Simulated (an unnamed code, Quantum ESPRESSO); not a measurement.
# Calculated records

```cif
data_zro2
_symmetry_space_group_name_H-M 'Fm-3m'
_symmetry_Int_Tables_number 225
_cell_length_a 5.1430
_cell_length_b 5.1430
_cell_length_c 5.1430
_cell_angle_alpha 90.000
_cell_angle_beta 90.000
_cell_angle_gamma 90.000
_cell_volume 136.03
loop_
_atom_site_label
_atom_site_type_symbol
_atom_site_symmetry_multiplicity
_atom_site_Wyckoff_symbol
_atom_site_fract_x
_atom_site_fract_y
_atom_site_fract_z
_atom_site_occupancy
Zr1 Zr 4 a 0.00000 0.00000 0.00000 1
O1 O 8 c 0.75000 0.75000 0.25000 1
_calc_subject 'Complex bands of ZrO2, fluorite type, lattice constant set to 5.143 Å'
_calc_method 'plane-wave DFT, LDA, GBRV ultrasoft pseudopotentials (and 2 further levels or steps)'
_calc_program 'Quantum ESPRESSO 7.5 and the unnamed code'
_calc_settings_of_one_run 'cutoff 40 Ry, fixed occupations, nbnd 28, SCF threshold 1.00e-9 Ry, gbrv-lda-1.5 potentials, 6×6×6 k-mesh, mpi ranks 2, pools 2, omp threads 1'
_calc_notes 'A semilocal gap is too small, often by a third to a half and by more in narrow-gap crystals, so real barriers decay faster. Spin-orbit coupling is left out; depending on the atoms that carry the levels of interest, it can split and shift them by tens to hundreds of meV.'
_calc_gap_on_the_scf_mesh '3.17 eV'
_calc_smallest_kappa_at_mid_gap_among_the_four_k_points_at_the_zone_centre '0.261 Å⁻¹'
_calc_peak_of_the_smallest_kappa_in_the_stop_band_at_the_zone_centre '0.262 Å⁻¹'
_calc_peak_of_the_smallest_kappa_in_the_stop_band_at_1_over_2_0 '0.466 Å⁻¹'
_calc_peak_of_the_smallest_kappa_in_the_stop_band_at_1_over_2_1_over_2 '0.524 Å⁻¹'
_calc_peak_of_the_smallest_kappa_in_the_stop_band_at_1_over_4_0 '0.321 Å⁻¹'
_calc_energy_of_the_peak_at_the_zone_centre_over_the_highest_filled_level '1.68 eV'
_calc_peak_at_the_zone_centre_by_dft '0.262 Å⁻¹'
```

Wall times in the study that this comes from, which may hold more runs than are used here (LDA, ZrO2, 6 atoms), on shared hosts:

| program | run | k-mesh | cutoff | hardware | wall time |
| --- | --- | --- | --- | --- | --- |
| unnamed code | SCF and transmission | 6×6×6 | 420 eV | 2 threads of Intel Xeon Platinum 8259CL at 2.50GHz (Skylake/Cascade Lake) | 33 s |

Each time is that of one step. Some steps read the files of earlier runs, which need not all be listed here.

[Logs are printed without paths, hosts, clocks, repeated set-up lines and the standing remarks that a program may print on its own settings, such as how far it seeks lower states.]

[Hosts, paths, dates, database ids (printed as entryN), source tags and the programs' standing remarks are cut or masked in the printed files.]

[Maps of the electrostatic potential energy from the unnamed code leave out the sawtooth potential of an applied field or a dipole correction, so their vacuum need not be flat; planar profiles and work functions include it.]
